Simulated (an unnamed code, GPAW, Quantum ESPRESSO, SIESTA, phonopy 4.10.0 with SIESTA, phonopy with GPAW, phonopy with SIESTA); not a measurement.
# Ti2NO2 (P-3m1): modes at Γ in several programs, part 2 of 2

Aim: the zone-centre modes of Ti2NO2 (P-3m1) from the forces on displaced atoms, in more than one program.

GPAW 26.7.0; DFT LDA, scalar-relativistic, plane waves, GPAW PAW setups (first level; the others are named where they enter).

So far. Step 6 (Force constants by phonopy, GPAW LDA (own cell)): The lowest optical mode at Γ lies at 49 cm⁻¹.

### Step 7. Atoms to rest in the given cell, SIESTA LDA DZP

The cell is kept, and the atoms are brought to rest at this level, so that the force constants belong to its own geometry. Strictly confined atomic orbitals (DZP) keep the basis small; forces then carry an error of the basis and a ripple from the real-space grid.

This step: DFT LDA, numerical atomic orbitals (DZP), PseudoDojo norm-conserving pseudopotentials converted to PSML (SIESTA 5.4.2).

relax.py reads:

```python
import os
import numpy as np
from ase.io import read, write
from ase.units import Rydberg
from ase.calculators.siesta import Siesta
from ase.calculators.siesta.parameters import Species
from ase.constraints import FixSymmetry
from ase.optimize import BFGS

def calculator(label):
    return Siesta(label='siesta', directory=label, command='mpirun -n 4 siesta < PREFIX.fdf > PREFIX.out', xc='PW92', basis_set='DZP',
                  energy_shift=0.005 * Rydberg, mesh_cutoff=800 * Rydberg, spin='non-polarized', pseudo_path=os.path.abspath('pseudo'), symlink_pseudos=True,
                  species=[Species(symbol=e, basis_set='DZP', pseudopotential=e + '.psml') for e in ['N', 'Ti', 'O']],
                  fdf_arguments={'kgrid.MonkhorstPack': ['15 0 0 0.0', '0 15 0 0.0', '0 0 1 0.0'], 'SCF.DM.Tolerance': 1e-6, 'MaxSCFIterations': 200, 'SCF.MustConverge': True,
                                 'ElectronicTemperature': '0.1 eV', 'SCF.Mixer.Weight': 0.2, 'SCF.Mixer.History': 8, 'Diag.ParallelOverK': True,
                                 'Grid.CellSampling': ['0.5 0.5 0.0', '0.5 0.0 0.5', '0.0 0.5 0.5']})

atoms = read('POSCAR')
atoms.set_constraint(FixSymmetry(atoms, symprec=1e-3))
atoms.calc = calculator('relax')
opt = BFGS(atoms, trajectory='relax.traj')
if not opt.run(fmax=0.002, steps=80):
    raise RuntimeError('relaxation not converged')
print('cell', atoms.cell.cellpar().round(4), 'volume per atom', round(atoms.get_volume() / len(atoms), 4))
```

POSCAR reads:

```
N  Ti O 
 1.0000000000000000
     2.9491915233104398    0.0000000000000000    0.0000000000000000
    -1.4745957866552200    2.5540747653788105    0.0000000000000000
     0.0000000000000000    0.0000000000000000   20.0000000000000000
 N   Ti  O  
   1   2   2
Direct
  0.0000000000000000  0.0000000000000000  0.5000000000000000
  0.3333333333333333  0.6666666666666666  0.5623366000000000
  0.6666666666666666  0.3333333333333333  0.4376634000000000
  0.6666666666666666  0.3333333333333333  0.6088286000000001
  0.3333333333333333  0.6666666666666666  0.3911714000000000
```

Run with:

```bash
> python relax.py
```

Log:

```text
[clock times left out]
Step          Energy          fmax
BFGS:    0    -4416.934832        0.160488
BFGS:    1    -4416.935502        0.110969
BFGS:    2    -4416.936150        0.074746
BFGS:    3    -4416.936367        0.071389
BFGS:    4    -4416.936599        0.027080
BFGS:    5    -4416.936621        0.005604
BFGS:    6    -4416.936622        0.000251
cell [  2.9492   2.9492  20.      90.      90.     120.    ] volume per atom 30.1298
```

The steps of the relaxation:

```
step  energy less that of the first step (eV)  largest force (eV/Å)
   1                                   0.0000                0.1605
   2                                  -0.0007                0.1110
   3                                  -0.0013                0.0747
   4                                  -0.0015                0.0714
   5                                  -0.0018                0.0271
   6                                  -0.0018                0.0056
   7                                  -0.0018                0.0003
```

The atoms that moved most (Å):

```
atom     dx     dy      dz  length
  O5  0.000  0.000  -0.012   0.012
  O4  0.000  0.000   0.012   0.012
```

Final coordinates:

```cif
data_structure
_symmetry_space_group_name_H-M 'P 1'
_symmetry_Int_Tables_number 1
_cell_length_a 2.9492
_cell_length_b 2.9492
_cell_length_c 20.0000
_cell_angle_alpha 90.000
_cell_angle_beta 90.000
_cell_angle_gamma 120.000
_cell_volume 150.65
loop_
_atom_site_label
_atom_site_type_symbol
_atom_site_fract_x
_atom_site_fract_y
_atom_site_fract_z
_atom_site_occupancy
N1 N 0.00000 0.00000 0.50000 1
Ti2 Ti 0.33333 0.66667 0.56250 1
Ti3 Ti 0.66667 0.33333 0.43750 1
O4 O 0.66667 0.33333 0.60945 1
O5 O 0.33333 0.66667 0.39055 1
```

The free energy falls by 0.4 meV an atom, and the optimiser's largest gradient ends at 2.5e-4 eV/Å.

### Step 8. Displaced cells, SIESTA LDA DZP

In this tall cell the chosen directions point almost along c, so the in-plane shifts are only some thousandths of an Å and the in-plane and shear modes carry more noise.

forces.py reads:

```python
import os
import numpy as np
from ase.io import read, write
from ase.units import Rydberg
from ase.calculators.siesta import Siesta
from ase.calculators.siesta.parameters import Species
from glob import glob

def calculator(label):
    return Siesta(label='siesta', directory=label, command='mpirun -n 4 siesta < PREFIX.fdf > PREFIX.out', xc='PW92', basis_set='DZP',
                  energy_shift=0.005 * Rydberg, mesh_cutoff=800 * Rydberg, spin='non-polarized', pseudo_path=os.path.abspath('pseudo'), symlink_pseudos=True,
                  species=[Species(symbol=e, basis_set='DZP', pseudopotential=e + '.psml') for e in ['N', 'Ti', 'O']],
                  fdf_arguments={'kgrid.MonkhorstPack': ['15 0 0 0.0', '0 15 0 0.0', '0 0 1 0.0'], 'SCF.DM.Tolerance': 1e-6, 'MaxSCFIterations': 200, 'SCF.MustConverge': True,
                                 'ElectronicTemperature': '0.1 eV', 'SCF.Mixer.Weight': 0.2, 'SCF.Mixer.History': 8, 'Diag.ParallelOverK': True,
                                 'Grid.CellSampling': ['0.5 0.5 0.0', '0.5 0.0 0.5', '0.0 0.5 0.5']})

forces = []
for name in sorted(glob('POSCAR-*')):
    atoms = read(name, format='vasp')
    atoms.calc = calculator(name.replace('POSCAR', 'disp'))
    forces.append(atoms.get_forces())
    print(name, 'energy', round(atoms.get_potential_energy(), 6), 'eV  largest force', round(float(abs(forces[-1]).max()), 5), 'eV/A', flush=True)
np.save('forces.npy', np.array(forces))
```

POSCAR reads:

```
N  Ti O 
 1.0000000000000000
     2.9491915233104398    0.0000000000000000    0.0000000000000000
    -1.4745957866552200    2.5540747653788105    0.0000000000000000
     0.0000000000000000    0.0000000000000000   20.0000000000000000
 N   Ti  O  
   1   2   2
Direct
  0.0000000000000000  0.0000000000000000  0.5000000000000000
  0.3333333333333333  0.6666666666666666  0.5625036000000000
  0.6666666666666666  0.3333333333333333  0.4374964000000001
  0.6666666666666666  0.3333333333333333  0.6094468000000000
  0.3333333333333333  0.6666666666666666  0.3905532000000000
```

displace.py reads:

```python
import phonopy
from phonopy.interface.calculator import read_crystal_structure, write_supercells_with_displacements

cell, info = read_crystal_structure('POSCAR', interface_mode='vasp')
ph = phonopy.Phonopy(cell, supercell_matrix=[1, 1, 1], primitive_matrix='P')
ph.generate_displacements(distance=0.02)
write_supercells_with_displacements('vasp', ph.supercell, ph.supercells_with_displacements)
ph.save('phonopy_disp.yaml')
print(len(ph.supercells_with_displacements), 'displaced supercells of', len(ph.supercell), 'atoms')
```

Run with:

```bash
> python displace.py
> python forces.py
```

Log:

```text
POSCAR-001 energy -4416.84073 eV  largest force 0.41444 eV/A
POSCAR-002 energy -4416.836716 eV  largest force 0.55218 eV/A
POSCAR-003 energy -4416.841794 eV  largest force 0.56771 eV/A
POSCAR-004 energy -4416.843767 eV  largest force 0.33031 eV/A
POSCAR-005 energy -4416.8395 eV  largest force 0.33266 eV/A
```

Numbers from this step:

* net force left over, by displaced cell: 5.00e-5, 9.10e-4, 6.90e-4, 1.90e-4, 2.10e-4 eV/Å

The largest force components lie between 0.33 and 0.57 eV/Å.

### Step 9. From forces to phonons, SIESTA LDA DZP

phonons.py reads:

```python
import numpy as np
import phonopy

ph = phonopy.load('phonopy_disp.yaml', produce_fc=False, is_nac=False)
f = np.load('forces.npy')
ph.forces = f - f.mean(axis=1, keepdims=True)
ph.produce_force_constants()
ph.symmetrize_force_constants()
ph.run_qpoints([[0, 0, 0]])
print('THz', np.round(ph.qpoints.frequencies[0], 3))
ph.set_irreps([0, 0, 0], degeneracy_tolerance=0.05)
ph.show_irreps()
```

Run with:

```bash
> python phonons.py
```

Log:

```text
THz [-0.87  -0.87  -0.     0.     0.     8.05   8.05   9.077 10.737 10.737
 15.61  15.61  18.179 18.402 20.365]

-------------------------------
  Irreducible representations
-------------------------------
q-point: [0. 0. 0.]
Point group: -3m
Point group at q-point: -3m

Original rotation matrices:

     1         2         3         4         5         6
 --------  --------  --------  --------  --------  --------
  1  0  0  -1  0  0   0 -1  0   0  1  0  -1  1  0   1 -1  0
  0  1  0   0 -1  0   1 -1  0  -1  1  0  -1  0  0   1  0  0
  0  0  1   0  0 -1   0  0  1   0  0 -1   0  0  1   0  0 -1

     7         8         9        10        11        12
 --------  --------  --------  --------  --------  --------
  0  1  0   0 -1  0   1 -1  0  -1  1  0  -1  0  0   1  0  0
  1  0  0  -1  0  0   0 -1  0   0  1  0  -1  1  0   1 -1  0
  0  0 -1   0  0  1   0  0 -1   0  0  1   0  0 -1   0  0  1

Transformation matrix:

 1.000  0.000  0.000
 0.000  1.000  0.000
 0.000  0.000  1.000

Rotation matrices after transformation matrix:

     E         i        C3        S6        C3        S6
 --------  --------  --------  --------  --------  --------
  1  0  0  -1  0  0   0 -1  0   0  1  0  -1  1  0   1 -1  0
  0  1  0   0 -1  0   1 -1  0  -1  1  0  -1  0  0   1  0  0
  0  0  1   0  0 -1   0  0  1   0  0 -1   0  0  1   0  0 -1

    C2'       sgd       C2'       sgd       C2'       sgd
 --------  --------  --------  --------  --------  --------
  0  1  0   0 -1  0   1 -1  0  -1  1  0  -1  0  0   1  0  0
  1  0  0  -1  0  0   0 -1  0   0  1  0  -1  1  0   1 -1  0
  0  0 -1   0  0  1   0  0 -1   0  0  1   0  0 -1   0  0  1

Character table:

  1 (  -0.870): Eg
    ( 2,   0.0) ( 2,   0.0) ( 1, 180.0) ( 1, 180.0) ( 1, 180.0) ( 1, 180.0)
    ( 0,   0.0) ( 0,   0.0) ( 0,   0.0) ( 0,   0.0) ( 0,   0.0) ( 0,   0.0)

  3 (  -0.000): Not found. Try adjusting tolerance value in IRREPS.
    ( 3,   0.0) ( 3, 180.0) ( 0,   0.0) ( 0,   0.0) ( 0,   0.0) ( 0,   0.0)
    ( 1, 180.0) ( 1,   0.0) ( 1, 180.0) ( 1,   0.0) ( 1, 180.0) ( 1,   0.0)

  6 (   8.050): Eg
    ( 2,   0.0) ( 2,   0.0) ( 1, 180.0) ( 1, 180.0) ( 1, 180.0) ( 1, 180.0)
    ( 0,   0.0) ( 0,   0.0) ( 0,   0.0) ( 0,   0.0) ( 0,   0.0) ( 0,   0.0)

  8 (   9.077): A1g
    ( 1,   0.0) ( 1,   0.0) ( 1,   0.0) ( 1,   0.0) ( 1,   0.0) ( 1,   0.0)
    ( 1,   0.0) ( 1,   0.0) ( 1,   0.0) ( 1,   0.0) ( 1,   0.0) ( 1,   0.0)

  9 (  10.737): Eu
    ( 2,   0.0) ( 2, 180.0) ( 1, 180.0) ( 1,   0.0) ( 1, 180.0) ( 1,   0.0)
    ( 0,   0.0) ( 0,   0.0) ( 0,   0.0) ( 0,   0.0) ( 0,   0.0) ( 0,   0.0)

 11 (  15.610): Eu
    ( 2,   0.0) ( 2, 180.0) ( 1, 180.0) ( 1,   0.0) ( 1, 180.0) ( 1,   0.0)
    ( 0,   0.0) ( 0,   0.0) ( 0,   0.0) ( 0,   0.0) ( 0,   0.0) ( 0,   0.0)

 13 (  18.179): A2u
    ( 1,   0.0) ( 1, 180.0) ( 1,   0.0) ( 1, 180.0) ( 1,   0.0) ( 1, 180.0)
    ( 1, 180.0) ( 1,   0.0) ( 1, 180.0) ( 1,   0.0) ( 1, 180.0) ( 1,   0.0)

 14 (  18.402): A1g
    ( 1,   0.0) ( 1,   0.0) ( 1,   0.0) ( 1,   0.0) ( 1,   0.0) ( 1,   0.0)
    ( 1,   0.0) ( 1,   0.0) ( 1,   0.0) ( 1,   0.0) ( 1,   0.0) ( 1,   0.0)

 15 (  20.365): A2u
    ( 1,   0.0) ( 1, 180.0) ( 1,   0.0) ( 1, 180.0) ( 1,   0.0) ( 1, 180.0)
    ( 1, 180.0) ( 1,   0.0) ( 1, 180.0) ( 1,   0.0) ( 1, 180.0) ( 1,   0.0)
```

Worked out from the results:

```yaml
highest_optical_zone_centre_mode_no_lo_to_term: 679.3 cm⁻¹
lowest_optical_zone_centre_mode: -29.01 cm⁻¹
```

No LO-TO term; unit eigenvectors of the mass-weighted matrix. The modes at Γ (shares of kinetic energy by element, %) (negative means imaginary):

```
mode  frequency (cm⁻¹)  N %  Ti %  O %
   1             -29.0    0    98    2
   2             -29.0    0    98    2
   3               0.0   10    68   23
   4               0.0   10    68   23
   5               0.0   10    68   23
   6             268.5    0     2   98
   7             268.5    0     2   98
   8             302.8    0    67   33
   9             358.1    9    31   60
  10             358.1    9    31   60
  11             520.7   81     1   17
  12             520.7   81     1   17
  13             606.4   10    15   76
  14             613.8    0    33   67
  15             679.3   80    18    2
```

Displacements in mode 2 (-29.0 cm⁻¹), the largest set to 1:
```
N1   0.00  0.00  0.00
Ti2  0.28  1.00  0.00
Ti3 -0.28 -1.00  0.00
O4  -0.06 -0.22  0.00
O5   0.06  0.22  0.00
```

Displacements in mode 10 (358.1 cm⁻¹), the largest set to 1:
```
N1   0.57 -0.41  0.00
Ti2 -0.42  0.30  0.00
Ti3 -0.42  0.30  0.00
O4   1.00 -0.71  0.00
O5   1.00 -0.71  0.00
```

The highest optical mode goes from 671 cm⁻¹ in the first level to 679 cm⁻¹ in the same cell. An imaginary mode of 29i cm⁻¹ appears.

### Step 10. The two compared: GPAW LDA 650 (own cell) and SIESTA LDA DZP

Modes are matched by rank at each shared wavevector, so modes of unlike symmetry can be paired where their order differs.

Numbers from this step:

* root-mean-square difference: 32.25 cm⁻¹
* largest difference: 77.74 cm⁻¹

Mode numbers are those of the first run; the acoustic modes at Γ are left out. Frequencies side by side, by row:

```
q (reciprocal lattice)  mode  GPAW LDA 650 (own cell) (cm⁻¹)  SIESTA LDA DZP (cm⁻¹)
                 0 0 0     4                           48.73                 -29.01
                 0 0 0     5                           48.73                 -29.01
                 0 0 0     6                           277.2                  268.5
                 0 0 0     7                           277.2                  268.5
                 0 0 0     8                           301.2                  302.8
                 0 0 0     9                           365.8                  358.1
                 0 0 0    10                           365.8                  358.1
                 0 0 0    11                           516.4                  520.7
                 0 0 0    12                           516.4                  520.7
                 0 0 0    13                           603.2                  606.4
                 0 0 0    14                           611.2                  613.8
                 0 0 0    15                             671                  679.3
```

The largest difference on the solved modes is 77.7 cm⁻¹, 12 % of the first level's highest frequency, between 49 and 29i cm⁻¹ as paired by rank.

### Step 11. Atoms to rest in the given cell, GPAW LDA dzp

The cell is kept, and the atoms are brought to rest at this level, so that the force constants belong to its own geometry. Atomic orbitals (dzp) on a grid make a smaller and less complete basis than plane waves.

This step: DFT LDA, scalar-relativistic, numerical atomic orbitals (dzp), GPAW PAW setups (GPAW 26.7.0).

relax.py reads:

```python
import os
import numpy as np
from ase.io import read, write
from gpaw import GPAW, FermiDirac
from ase.constraints import FixSymmetry
from ase.optimize import BFGS

def calculator(label):
    return GPAW(mode='lcao', basis='dzp', h=0.14, xc='LDA', kpts={'size': (15, 15, 1), 'gamma': True},
                occupations=FermiDirac(0.1), convergence={'density': 1e-7}, maxiter=200, txt=label + '.txt')

atoms = read('POSCAR')
atoms.set_constraint(FixSymmetry(atoms, symprec=1e-3))
atoms.calc = calculator('relax')
opt = BFGS(atoms, trajectory='relax.traj')
if not opt.run(fmax=0.002, steps=80):
    raise RuntimeError('relaxation not converged')
print('cell', atoms.cell.cellpar().round(4), 'volume per atom', round(atoms.get_volume() / len(atoms), 4))
```

POSCAR reads:

```
N  Ti O 
 1.0000000000000000
     2.9491915233104398    0.0000000000000000    0.0000000000000000
    -1.4745957866552200    2.5540747653788105    0.0000000000000000
     0.0000000000000000    0.0000000000000000   20.0000000000000000
 N   Ti  O  
   1   2   2
Direct
  0.0000000000000000  0.0000000000000000  0.5000000000000000
  0.3333333333333333  0.6666666666666666  0.5623366000000000
  0.6666666666666666  0.3333333333333333  0.4376634000000000
  0.6666666666666666  0.3333333333333333  0.6088286000000001
  0.3333333333333333  0.6666666666666666  0.3911714000000000
```

Run with:

```bash
> mpirun -n 4 gpaw python relax.py
```

Log:

```text
[clock times left out]
Step          Energy          fmax
BFGS:    0      -47.189438        0.298066
BFGS:    1      -47.191666        0.205648
BFGS:    2      -47.194242        0.140965
BFGS:    3      -47.195509        0.161781
```

The run was cut off at its time limit.

The time allotted to this level ran out, so this level gives no phonons.

### Step 12. The ladder

Results are set side by side.

Optical modes at the zone centre, no LO-TO term. Levels:

```
                  level  volume (Å³/atom)  highest (cm⁻¹)  median (cm⁻¹)  lowest optical (cm⁻¹)  imaginary modes
GPAW LDA 650 (own cell)             30.13             671          365.8                   48.7                0
         SIESTA LDA DZP             30.13           679.3          358.1                    -29                2
```

The highest mode spans 671.0 to 679.3 cm⁻¹ over the rows.

### Step 13. Summary of results

- space group after relaxation: P-3m1
- highest and lowest optical mode, GPAW LDA 650 (own cell): 671 and 49 cm⁻¹
- highest and lowest optical mode, SIESTA LDA DZP: 679 and -29 cm⁻¹
- highest optical zone-centre mode (no LO-TO term) (first level): 671.0 cm⁻¹

In words: With GPAW LDA the optical modes of Ti2NO2 at the zone centre run from 49 to 671 cm⁻¹, so it is stable at Γ. In the first level's cell, SIESTA LDA DZP misses GPAW LDA 650 by 4.8 % of its highest frequency (root mean square). Imaginary modes count as negative numbers here; near zero a small change of the force constants moves a frequency far, so these shares overstate differences in soft modes and another measure could rank the levels otherwise. Where modes are paired by rank, a crossing of modes can hide larger changes than these shares show. No phonons were obtained from Quantum ESPRESSO LDA and GPAW LDA dzp. Only SIESTA LDA DZP has imaginary modes at the zone centre. These are harmonic frequencies at zero temperature: anharmonic shifts and linewidths and thermal expansion are left out. The sheet is repeated along c with vacuum between and no cut of the Coulomb interaction. In a metal the frequencies hang on the k mesh and the smearing, most of all near Kohn anomalies. The runs are without spin polarisation, although the cell has an odd electron count or an open d or f shell, so a magnetic state was not tested. The unnamed code's run uses PAW files made for PBE under another functional. The sheet was typed on a prototype. The electrons are smeared by 0.1 eV in the forces, which acts like an electron temperature; in a metal or semimetal, modes can move by several per cent with it and with the k mesh.

[Host names and launcher messages were left out of these logs when they were recorded.]

[Logs are printed without paths, hosts, clocks, repeated set-up lines and the standing remarks that a program may print on its own settings, such as how far it seeks lower states.]

[Hosts, paths, dates, database ids (printed as entryN), source tags and the programs' standing remarks are cut or masked in the printed files.]

[This study's Quantum ESPRESSO runs used version 7.5.]
